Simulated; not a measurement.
**The 1T-PtSSe monolayer under a gate**

Wanted: Fermi level and gate voltage of the 1T-PtSSe monolayer as it is charged.

Calculated with an electronic-structure code; plane-wave DFT, PBE-D3(BJ), built-in PAW.

## Step 1: Set-up

The cell holds 3 atoms: 1 Se, 1 Pt and 1 S. Cell: a = 3.660 Å, b = 3.660 Å, c = 35.222 Å, α = 90.0°, β = 90.0°, γ = 120.0°. Vacuum lies along c.

## Step 2: Relaxation

The starting cell is a guess, so the in-plane lattice and the atoms are relaxed first, with the slab cut off from its images along the normal.

Contents of input.yaml:

```yaml
crystal:
  lattice:
    - [3.66, 0.0, 0.0]
    - [-1.83, 3.1696529779, 0.0]
    - [0.0, 0.0, 35.2224076465]
  atoms:
    - { symbol: Se, position: [0.6666666667, 0.3333333333, 0.4698713434] }
    - { symbol: Pt, position: [0.0, 0.0, 0.5047349583] }
    - { symbol: S, position: [0.3333333333, 0.6666666667, 0.5301286566] }
  periodic: [true, true, false]
kpoints:
  mp_grid: { grid: [12, 12, 1] }
hamiltonian:
  xc: pbe
  dispersion: d3bj
scf:
  occupations: { method: fermi_dirac, width: 0.05 }
  convergence: { dr2_threshold: 1.0e-09 }
relax:
  f_tol: 0.004
  max_steps: 90
  cell: {}
output:
  write_potential: true
  write_density: true
  volumetric_format: npy
```

Run with:

```sh
> dft run input.yaml --threads 4 --pin off --max-ram 8192MiB --backend cpu --events-out ev --progress --plain --runs-dir out
```

Numbers of over 12 decimals in the logs are rounded to 6 here.

The program printed:

```text
Warning: relax.cell: scf.convergence.dr2_threshold = 1e-9 eV is looser than the 2.041472275e-10 eV advised for a relaxation that steers and ends on the stress (1e-10 eV for each atom of the cell: 3, times the square of relax.cell.stress_2d_tol = 0.05 N/m over 12.1 Å (the atoms' height at the walk's start and 5 Å past either face), 4.125e-2 GPa, over a crystal's default 0.05). What an SCF threshold leaves in a stress goes as its square root, and in the free energy as the threshold itself, and one threshold admits the most on a small cell: [figures from the program's tests cut] Set scf.convergence.dr2_threshold to 2.041472275e-10 eV or tighter. [rest of the remark cut]
Engine: dft, x86_64-unknown-linux-gnu
Pseudopotentials: kind: paw
Pseudopotential: Se, paw, valence charge 16, recommended cutoff 420 eV (normal), Se.paw
Pseudopotential: Pt, paw, valence charge 18, recommended cutoff 420 eV (normal), Pt.paw
Pseudopotential: S, paw, valence charge 6, recommended cutoff 420 eV (normal), S.paw
Functional definition: PBE
  parameter kappa = 0.804
  parameter beta = 0.066725
  exchange = pbe_x(kappa = kappa, mu = beta*pi^2/3)
  correlation = pbe_c(beta = beta)
Crystal: 3 atoms, lattice volume = 408.613 Å³
Basis set: ecut = 420 eV, 7905 PW (Γ), exchange–correlation on 50×50×480 points (8 copies of the dense FFT grid, shifted against one another)
Bands: 24, of which v1, the nominal top of the filled ones, is band 20 counted from 1 (19 counted from 0)
Symmetry: 6 space group operations
Space group: P3m1 (ITA 156), of the structure as read, at distance tolerance 7.4e-5 Å
k-points: 19 of 144 (time reversal used)
Non-local potential: Se, projectors of the file, l = 0: 2, l = 1: 2, l = 2: 3, l = 3: 1
Non-local potential: Pt, projectors of the file, l = 0: 3, l = 1: 2, l = 2: 2, l = 3: 1
Non-local potential: S, projectors of the file, l = 0: 2, l = 1: 2, l = 2: 2
PAW form: soft (Blöchl's): semilocal exchange-correlation on the pseudo side does not see the compensation charge
PAW one-centre angular grid: Se, 590 points (default); XC on 64 Gauss nodes
PAW one-centre angular grid: Pt, 590 points (default); XC on 64 Gauss nodes
PAW one-centre angular grid: S, 110 points (default); XC on 64 Gauss nodes
Initial density: superposition of atomic densities (neutral atoms: chi_scale 0, normalization atom), corrected by the library's trained network
Initial wavefunctions: pseudopotential atomic-orbital guess
Functional: x = pbe(κ = 0.804, μ = 0.219515), c = pbe(β = 0.066725)
SCF iter   1: F=—  HF=-18895.484884 eV  |F-HF|=—  |Δ(HF+E_count)|=         —  Δρ=1.95e-3  dr2=2.99e-2  ethr=1.77e-3  ⟨swp⟩=14.8  Hψ=3785  notcnv=0
preconditioner: auto → Resta (q_TF=auto, 1.852 Å⁻¹)  ε∞=1.8  [insulator: Δε(μ)=1.067 eV  Ē_g=9.689 eV  σ=0.050 eV  W_gap=1.00  n_scr=20 (ndim 8)  ℏωp=8.6 eV  f_vac=0.830  D(μ)=0.00/eV (n_scr^D=0)  ε∞_Penn≈1.8  vacuum switching on, ρ_ref=6.8e-3 e/Å³]
SCF iter   2: F=—  HF=-18895.482463 eV  |F-HF|=—  |Δ(HF+E_count)|=   2.42e-3  Δρ=1.32e-3  dr2=3.08e-2  ethr=7.46e-5  ⟨swp⟩=4.0  Hψ=1167  notcnv=0
SCF iter   3: F=—  HF=-18895.480633 eV  |F-HF|=—  |Δ(HF+E_count)|=   1.83e-3  Δρ=7.62e-4  dr2=1.35e-2  ethr=7.46e-5  ⟨swp⟩=3.5  Hψ=855  notcnv=0
SCF iter   4: F=—  HF=-18895.479575 eV  |F-HF|=—  |Δ(HF+E_count)|=   1.06e-3  Δρ=4.01e-4  dr2=2.51e-3  ethr=3.37e-5  ⟨swp⟩=2.4  Hψ=595  notcnv=0
SCF iter   5: F=—  HF=-18895.479438 eV  |F-HF|=—  |Δ(HF+E_count)|=   1.37e-4  Δρ=1.28e-4  dr2=8.20e-5  ethr=6.27e-6  ⟨swp⟩=3.0  Hψ=727  notcnv=0
SCF iter   6: F=—  HF=-18895.479471 eV  |F-HF|=—  |Δ(HF+E_count)|=   3.26e-5  Δρ=3.96e-5  dr2=3.82e-6  ethr=2.05e-7  ⟨swp⟩=3.3  Hψ=1003  notcnv=0
SCF iter   7: F=—  HF=-18895.479529 eV  |F-HF|=—  |Δ(HF+E_count)|=   5.83e-5  Δρ=1.16e-5  dr2=6.25e-7  ethr=9.55e-9  ⟨swp⟩=3.2  Hψ=1012  notcnv=0
SCF iter   8: F=—  HF=-18895.479530 eV  |F-HF|=—  |Δ(HF+E_count)|=   3.76e-7  Δρ=2.87e-6  dr2=5.55e-8  ethr=1.56e-9  ⟨swp⟩=3.3  Hψ=975  notcnv=0
SCF iter   9: F=—  HF=-18895.479530 eV  |F-HF|=—  |Δ(HF+E_count)|=   2.94e-8  Δρ=8.57e-7  dr2=2.75e-9  ethr=1.39e-10  ⟨swp⟩=3.7  Hψ=958  notcnv=0
SCF iter  10: F=-18895.479530 eV  HF=-18895.479530 eV  |F-HF|=2.18e-9  |Δ(HF+E_count)|=   8.67e-9  Δρ=2.21e-7  dr2=2.21e-10  ethr=2.50e-12  ⟨swp⟩=12.7  Hψ=3689  notcnv=0
SCF 1 converged in 10 iterations: F = -18895.479530 eV  dr2 = 2.21e-10
  greatest PAW one-centre occupation: 1.000 electrons in one spin orbital (limit 2), on the Pt atom at site 1 (counted from 0), in its partial waves of l = 0
relax step   1: F+E_penalty+E_count = -18895.47952964 eV  Δ(F+E_penalty+E_count) = +0.000e0 eV  max|allowed force component| = 3.563e0 eV/Å  Δτ_max = 0.0000 Å  P = +7.916 N/m  Ω = 408.613 Å³  fix = [c, alpha, beta]  reactions: c +0.000 N/m  (10 SCF iters, accepted)
Crystal: 3 atoms, lattice volume = 410.883 Å³
Basis set: ecut = 420 eV, 8013 PW (Γ), exchange–correlation on 50×50×480 points (8 copies of the dense FFT grid, shifted against one another)
Initial density: handed on by an earlier stage of this run
Initial wavefunctions: those handed on with the density
iter 1 solved again at ethr=2.41e-4 eV; its pass at ethr=3.10e-3 eV (dr2=9.65e-2 eV) is discarded
SCF iter   1: F=—  HF=-18896.097173 eV  |F-HF|=—  |Δ(HF+E_count)|=         —  Δρ=6.48e-3  dr2=9.77e-2  ethr=2.41e-4  ⟨swp⟩=2.4  Hψ=3466  notcnv=0
preconditioner: auto → Resta (q_TF=auto, 1.850 Å⁻¹)  ε∞=1.9  [insulator: Δε(μ)=1.368 eV  Ē_g=9.029 eV  σ=0.050 eV  W_gap=1.00  n_scr=20 (ndim 8)  ℏωp=8.6 eV  f_vac=0.821  D(μ)=0.00/eV (n_scr^D=0)  ε∞_Penn≈1.9  vacuum switching on, ρ_ref=5.9e-3 e/Å³]
SCF iter   2: F=—  HF=-18896.094688 eV  |F-HF|=—  |Δ(HF+E_count)|=   2.49e-3  Δρ=3.87e-3  dr2=1.62e-1  ethr=2.41e-4  ⟨swp⟩=3.9  Hψ=975  notcnv=0
SCF iter   3: F=—  HF=-18896.088245 eV  |F-HF|=—  |Δ(HF+E_count)|=   6.44e-3  Δρ=2.84e-3  dr2=9.65e-2  ethr=2.41e-4  ⟨swp⟩=4.4  Hψ=970  notcnv=0
SCF iter   4: F=—  HF=-18896.081233 eV  |F-HF|=—  |Δ(HF+E_count)|=   7.01e-3  Δρ=1.36e-3  dr2=1.25e-2  ethr=2.41e-4  ⟨swp⟩=2.7  Hψ=783  notcnv=0
SCF iter   5: F=—  HF=-18896.080475 eV  |F-HF|=—  |Δ(HF+E_count)|=   7.58e-4  Δρ=5.01e-4  dr2=6.93e-4  ethr=3.13e-5  ⟨swp⟩=2.3  Hψ=690  notcnv=0
SCF iter   6: F=—  HF=-18896.080612 eV  |F-HF|=—  |Δ(HF+E_count)|=   1.37e-4  Δρ=2.34e-4  dr2=3.56e-4  ethr=1.73e-6  ⟨swp⟩=2.8  Hψ=935  notcnv=0
SCF iter   7: F=—  HF=-18896.080555 eV  |F-HF|=—  |Δ(HF+E_count)|=   5.73e-5  Δρ=7.02e-5  dr2=2.53e-5  ethr=8.89e-7  ⟨swp⟩=2.6  Hψ=678  notcnv=0
SCF iter   8: F=—  HF=-18896.080514 eV  |F-HF|=—  |Δ(HF+E_count)|=   4.05e-5  Δρ=2.72e-5  dr2=3.95e-6  ethr=6.33e-8  ⟨swp⟩=3.0  Hψ=1013  notcnv=0
[...]
SCF iter   2: F=—  HF=-18896.107477 eV  |F-HF|=—  |Δ(HF+E_count)|=   8.30e-4  Δρ=1.02e-3  dr2=2.23e-3  ethr=1.57e-5  ⟨swp⟩=2.5  Hψ=664  notcnv=0
SCF iter   3: F=—  HF=-18896.107857 eV  |F-HF|=—  |Δ(HF+E_count)|=   3.80e-4  Δρ=6.58e-4  dr2=6.26e-3  ethr=5.58e-6  ⟨swp⟩=3.1  Hψ=868  notcnv=0  recentre
SCF iter   4: F=—  HF=-18896.107477 eV  |F-HF|=—  |Δ(HF+E_count)|=   3.80e-4  Δρ=3.00e-4  dr2=1.90e-3  ethr=5.58e-6  ⟨swp⟩=2.5  Hψ=647  notcnv=0
SCF iter   5: F=—  HF=-18896.107311 eV  |F-HF|=—  |Δ(HF+E_count)|=   1.66e-4  Δρ=9.23e-5  dr2=2.00e-5  ethr=4.76e-6  ⟨swp⟩=1.8  Hψ=543  notcnv=0
SCF iter   6: F=—  HF=-18896.107370 eV  |F-HF|=—  |Δ(HF+E_count)|=   5.93e-5  Δρ=3.92e-5  dr2=1.31e-5  ethr=5.00e-8  ⟨swp⟩=3.5  Hψ=985  notcnv=0
SCF iter   7: F=—  HF=-18896.107372 eV  |F-HF|=—  |Δ(HF+E_count)|=   1.95e-6  Δρ=7.64e-6  dr2=2.25e-7  ethr=3.27e-8  ⟨swp⟩=2.8  Hψ=735  notcnv=0
SCF iter   8: F=—  HF=-18896.107434 eV  |F-HF|=—  |Δ(HF+E_count)|=   6.19e-5  Δρ=3.32e-6  dr2=5.80e-8  ethr=5.62e-10  ⟨swp⟩=3.3  Hψ=947  notcnv=0
SCF iter   9: F=—  HF=-18896.107434 eV  |F-HF|=—  |Δ(HF+E_count)|=   1.41e-8  Δρ=6.27e-7  dr2=4.03e-9  ethr=1.45e-10  ⟨swp⟩=3.1  Hψ=961  notcnv=0
SCF iter  10: F=-18896.107434 eV  HF=-18896.107434 eV  |F-HF|=5.75e-10  |Δ(HF+E_count)|=  5.46e-10  Δρ=2.18e-7  dr2=3.71e-10  ethr=2.50e-12  ⟨swp⟩=11.9  Hψ=3487  notcnv=0
SCF 3 converged in 10 iterations: F = -18896.107434 eV  dr2 = 3.71e-10
relax step   3: F+E_penalty+E_count = -18896.10743376 eV  Δ(F+E_penalty+E_count) = -2.685e-2 eV  max|allowed force component| = 6.084e-2 eV/Å  Δτ_max = 0.0602 Å  P = -0.394 N/m  Ω = 402.404 Å³  energy of the carried Pulay correction = +2.112e-4 eV  fix = [c, alpha, beta]  reactions: c -0.000 N/m  (10 SCF iters, accepted)
[...]
relax step   4: F+E_penalty+E_count = -18896.10813755 eV  Δ(F+E_penalty+E_count) = -7.038e-4 eV  max|allowed force component| = 1.831e-2 eV/Å  Δτ_max = 0.0029 Å  P = -0.123 N/m  Ω = 400.778 Å³  energy of the carried Pulay correction = +2.671e-4 eV  fix = [c, alpha, beta]  reactions: c -0.000 N/m  (8 SCF iters, accepted)
[...]
relax step   5: F+E_penalty+E_count = -18896.10821962 eV  Δ(F+E_penalty+E_count) = -8.207e-5 eV  max|allowed force component| = 2.827e-3 eV/Å  Δτ_max = 0.0000 Å  P = -0.001 N/m  Ω = 400.216 Å³  energy of the carried Pulay correction = +2.864e-4 eV  fix = [c, alpha, beta]  reactions: c -0.000 N/m  (8 SCF iters, accepted)
Initial wavefunctions: pseudopotential atomic-orbital guess (no wavefunctions were taken with the density)
iter 1 solved again at ethr=6.47e-7 eV; its pass at ethr=3.10e-3 eV (dr2=2.59e-4 eV) is discarded
SCF iter   1: F=—  HF=-18896.107858 eV  |F-HF|=—  |Δ(HF+E_count)|=         —  Δρ=1.45e-5  dr2=1.41e-7  ethr=6.47e-7  ⟨swp⟩=5.2  Hψ=5184  notcnv=0
eigensolver tolerance schedule: the retry pair's looser diagonalisation over-reported the residual by 1832.44 of it (diagonalisation noise at 0.62 of the residual, at the tolerance the schedule requests for it); recorded, not acted on — ethr = c·dr2/N_el stays at c = 1.0e-1
preconditioner: auto → Resta (q_TF=auto, 1.859 Å⁻¹)  ε∞=1.9  [insulator: Δε(μ)=1.552 eV  Ē_g=8.991 eV  σ=0.050 eV  W_gap=1.00  n_scr=20 (ndim 8)  ℏωp=8.7 eV  f_vac=0.819  D(μ)=0.00/eV (n_scr^D=0)  ε∞_Penn≈1.9  vacuum switching on, ρ_ref=5.9e-3 e/Å³]
SCF iter   2: F=—  HF=-18896.107981 eV  |F-HF|=—  |Δ(HF+E_count)|=   1.23e-4  Δρ=7.50e-6  dr2=3.71e-8  ethr=3.53e-10  ⟨swp⟩=5.0  Hψ=1587  notcnv=0
SCF iter   3: F=—  HF=-18896.107981 eV  |F-HF|=—  |Δ(HF+E_count)|=   2.51e-8  Δρ=2.07e-6  dr2=6.51e-8  ethr=9.27e-11  ⟨swp⟩=2.8  Hψ=913  notcnv=0
SCF iter   4: F=—  HF=-18896.107981 eV  |F-HF|=—  |Δ(HF+E_count)|=   1.94e-9  Δρ=1.26e-6  dr2=4.82e-8  ethr=9.27e-11  ⟨swp⟩=2.8  Hψ=732  notcnv=0
SCF iter   5: F=—  HF=-18896.107981 eV  |F-HF|=—  |Δ(HF+E_count)|=   2.95e-9  Δρ=6.47e-7  dr2=6.14e-9  ethr=9.27e-11  ⟨swp⟩=1.6  Hψ=571  notcnv=0
SCF iter   6: F=-18896.107981 eV  HF=-18896.107981 eV  |F-HF|=6.48e-10  |Δ(HF+E_count)|=  4.07e-10  Δρ=2.55e-7  dr2=3.00e-10  ethr=2.50e-12  ⟨swp⟩=13.5  Hψ=3920  notcnv=0
SCF 6 converged in 6 iterations: F = -18896.107981 eV  dr2 = 3.00e-10
relax step   6: F+E_penalty+E_count = -18896.10798100 eV  Δ(F+E_penalty+E_count) = +2.386e-4 eV  max|allowed force component| = 2.797e-3 eV/Å  Δτ_max = 0.0000 Å  P = -0.004 N/m  Ω = 400.216 Å³  fix = [c, alpha, beta]  reactions: c -0.000 N/m  stress off target by 3.97e-3 N/m on what of the cell is left free  SCF on the basis re-selected at this cell (its energy is not comparable with the rows above)  (6 SCF iters)
basis re-selected at this cell: Δ(F+E_penalty+E_count) = +2.386e-4 eV, ΔP = -0.003 N/m vs the last step (what re-selecting the basis moved, of the pressure what is left beyond the Pulay correction that the steps carried, after the strain that the cell walked since its last selection, with what the two solves' SCF thresholds leave and, on support functions, any second-order correction that the steps lacked; it is no m [...]
WARN: The output density's exchange-correlation potential varies sharply where the density is thin. Do not read a vacuum level from v_tot or v_xc, or from such a field of the output density. On a cell that repeats whose density bears no net charge and no dipole along the vacuum's axis use v_es (v_loc + v_h of the components); under efield.dipole_correction with no amplitude use v_es + v_field, which holds any externa [...]
SCF converged after 6 iterations
Free energy (F): -18896.107981 eV
Harris-Foulkes:  -18896.107981 eV  (|F-HF|=6.48e-10)
Internal energy: -18896.107981 eV  (E = F + TS)
E sigma→0 (E₀):  -18896.107981 eV
Entropy (-TS):   -0.000000 eV (-0.000 meV/atom)
Fermi energy:    -5.167530 eV
--- Per-component energies (eV) ---
  E_band       = -1330.008090
  E_kinetic    = 861.360761
  E_local      = -101683.943963  (includes V_loc(G=0)·N_el)
  E_nonlocal   = -367.983483
  E_hartree    = 50211.753848
  E_xc         = -462.671893
  E_vxc        = -487.865352  (∫ρ·V_xc dr)
  E_paw        = -11965.659099  (= ΣΔE_a)
  E_vpaw       = -75.084795  (= ΣTr[D̂ρ^β])
  E_aug_tail   = -0.000391  (compensation charges beyond the density's cutoff)
  E_ewald      = 44511.898812
  E_disp       = -0.862572  (pairwise vdW)
  E_smearing   = -0.000000  (= −TS)
  E_closure    = -0.000000  (closes the sum)
  Σ components = -18896.107981   (vs F -18896.107981, Δ=0.00e0)
--- Forces (eV/Å), atoms counted from 1 ---
  atom   1  Se    -0.00000000     0.00000000    -0.00128957
  atom   2  Pt     0.00000000    -0.00000000     0.00279662
  atom   3  S      0.00000000    -0.00000000    -0.00150704
  max |Σ_I F_I| component: 1.14e-8 eV/Å
--- 2D stress c σ (N/m, compression-positive) ---
       -0.003969       0.000000      -0.000000
       -0.000000      -0.003969       0.000000
       -0.000000       0.000000      -0.000000
  P = ½ c Tr σ = -0.0040 N/m
--- Band table (eV; the first three rows and the last of 19) ---
  k-point 0: bands = [... 16 lower, -7.1983, -6.5768, -6.0826, -6.0826, -2.8811, -2.8811, -1.2028, -0.3589]
  k-point 1: bands = [... 16 lower, -7.4075, -6.5697, -6.0610, -6.0114, -3.3516, -2.9983, -1.0033, -0.1930]
  k-point 2: bands = [... 16 lower, -7.8625, -6.4193, -6.0892, -5.9833, -4.1508, -3.2149, -0.5559, 0.1990]
  k-point 18: bands = [... 16 lower, -8.6358, -8.1490, -6.9693, -6.7056, -4.2887, -3.7910, 0.3960, 2.4205]
  the weakly bound empty levels are not read free of the cell's end (no_gap_told)
--- Relaxed structure (5 steps of the walk, 5 accepted, 1 SCFs on fresh bases) ---
  F+E_penalty+E_count = -18896.10798100 eV   max|allowed force component| = 2.797e-3 eV/Å   (the final SCF, on the basis selected at the relaxed cell)
  cell:  # Å, volume = 400.2163 Å³
    - [3.622201, 0, 0]
    - [-1.811101, 3.136918, 0]
    - [0, 0, 35.2224076465]
  atoms:
    - { symbol: Se, position: [0.666667, 0.333333, 0.464428] }
    - { symbol: Pt, position: [-2.704127143929601e-18, -7.726077554084543e-19, 0.502856] }
    - { symbol: S, position: [0.333333, 0.666667, 0.537451] }
```

Elapsed: 61 s, on 4 threads of AMD EPYC (Zen 3), shared host; peak memory 0.79 GiB; 3.7 min of CPU time.

Relaxation path:

| step | energy less that of the first step (eV) | largest force component (eV/Å) | volume (Å³) |
| --- | --- | --- | --- |
| 1 | 0.0000 | 3.5628 | 408.61 |
| 2 | -0.6011 | 0.5601 | 410.88 |
| 3 | -0.6279 | 0.0608 | 402.40 |
| 4 | -0.6286 | 0.0183 | 400.78 |
| 5 | -0.6287 | 0.0028 | 400.22 |
| 6* | -0.6285 | 0.0028 | 400.22 |

Relaxation steps marked * repeat the geometry before them on a plane-wave basis chosen anew for their cell, so energy and pressure can jump there.

Forces are held to the 6 operations that the run works with; a distortion that breaks them can't arise in this run.

| cell as run | before | after | change |
| --- | --- | --- | --- |
| a (Å) | 3.660 | 3.622 | -1.0 % |
| b (Å) | 3.660 | 3.622 | -1.0 % |

The atoms that moved most (Å, along periodic axes as changes of fractional coordinates times the final cell, across vacuum about the mean position):

| atom | dx | dy | dz | length |
| --- | --- | --- | --- | --- |
| S3 | 0.000 | 0.000 | 0.258 | 0.258 |
| Se1 | 0.000 | 0.000 | -0.192 | 0.192 |
| Pt2 | 0.000 | 0.000 | -0.066 | 0.066 |

Final coordinates:

```
Se Pt S
1.0
     3.62220    0.00000    0.00000
    -1.81110    3.13692    0.00000
     0.00000    0.00000   35.22241
Se Pt S
1 1 1
Direct
  0.66667 0.33333 0.46443
  0.00000 0.00000 0.50286
  0.33333 0.66667 0.53745
```

The lattice constant a goes from 3.660 to 3.622 Å.

[end of part 1 of 3]

[Logs are printed without paths, hosts, clocks, repeated set-up lines and the standing remarks that a program may print on its own settings, such as how far it seeks lower states.]

[Hosts, paths, dates, database ids (printed as entryN), source tags and the programs' standing remarks are cut or masked in the printed files.]

[Maps of the electrostatic potential energy from the program leave out the sawtooth potential of an applied field or a dipole correction, so their vacuum need not be flat; planar profiles and work functions include it.]
